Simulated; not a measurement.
# Sc2COF MXene monolayer: dipole of the cell against applied field, fitted and tested on a withheld row

System: Sc2COF MXene monolayer, 1 F, 2 Sc, 1 C and 1 O in the cell. Cell as run: a = 3.233, b = 3.233, c = 22.827 Å, angles 90.0, 90.0, 120.0°, 5 atoms. From the study “Sc2COF MXene monolayer in a perpendicular field”.

Method: plane-wave DFT, PBE-D3(BJ), built-in PAW; response to a field along the normal, atoms held. The program's warnings: xc potential rough in thin density. There is no gap over 0.03 eV, with or without the field. For an open d or f shell that can be the fault of a semilocal functional without a Hubbard term.

Results; the value marked ? is withheld:

```
applied field (V/Å)  dipole of the cell (e·Å)
              -0.05                  -0.09133
                  0                  -0.07793
               0.05                  -0.06452
                0.1                  -0.05111
                0.2                         ?
                0.3                   0.00261
```

Choose a law, fit it, and give the withheld dipole of the cell (applied field = 0.2 V/Å).

**Law.** In a weak field the induced dipole is proportional to the field, so the points should lie on a straight line whose intercept is the permanent dipole. In symbols, p = c0 + c1 F, with dipole of the cell in e·Å.

**Fit.** Least squares on 5 rows: the means are 0.08 for F and -0.056456 for the value; the sums about the means are Sxx = 0.073 and Sxy = 0.0195949. So c1 = Sxy/Sxx = 0.268423 and c0 = -0.056456 − c1 × 0.08 = -0.0779299.

```
applied field (V/Å)  computed        fit  computed − fit
              -0.05  -0.09133  -0.091351        0.000021
                  0  -0.07793  -0.077930        0.000000
               0.05  -0.06452  -0.064509       -0.000011
                0.1  -0.05111  -0.051088       -0.000022
                0.3   0.00261   0.002597        0.000013
```

The slope, 0.268 e Å²/V, is the response of the cell; times 14.40 eV Å it is a polarisability volume α of 3.87 Å³. Over the cell's area of 9.05 Å², 4πα/A = 5.37 Å, which in a slab model is d (1 − 1/ε).

**Prediction.** At applied field = 0.2 V/Å the law predicts -0.024245 e·Å. The computed value is -0.02427 e·Å, 0.000025 below the prediction (0.1 % of it). The row lies between fitted rows, so this is an interpolation. The miss is 1.6 times the rms residual of the fit, 0.000016.

Measured cost of this study's runs, whether or not they are used above (PBE-D3(BJ), spin-polarised, Sc2COF, 5 atoms, k-mesh 18×18×1, cutoff 420 eV), all on 4 threads of AMD EPYC 9R14 (Zen 4), shared host:

| run | runs | wall time |
| --- | --- | --- |
| SCF, bands and DOS | 2 | 22 s each |
| SCF and bands | 4 | 13 to 14 s each |

[Logs are printed without paths, hosts, clocks, repeated set-up lines and the standing remarks that a program may print on its own settings, such as how far it seeks lower states.]

[Hosts, paths, dates, database ids (printed as entryN), source tags and the programs' standing remarks are cut or masked in the printed files.]

[Maps of the electrostatic potential energy from the program leave out the sawtooth potential of an applied field or a dipole correction, so their vacuum need not be flat; planar profiles and work functions include it.]
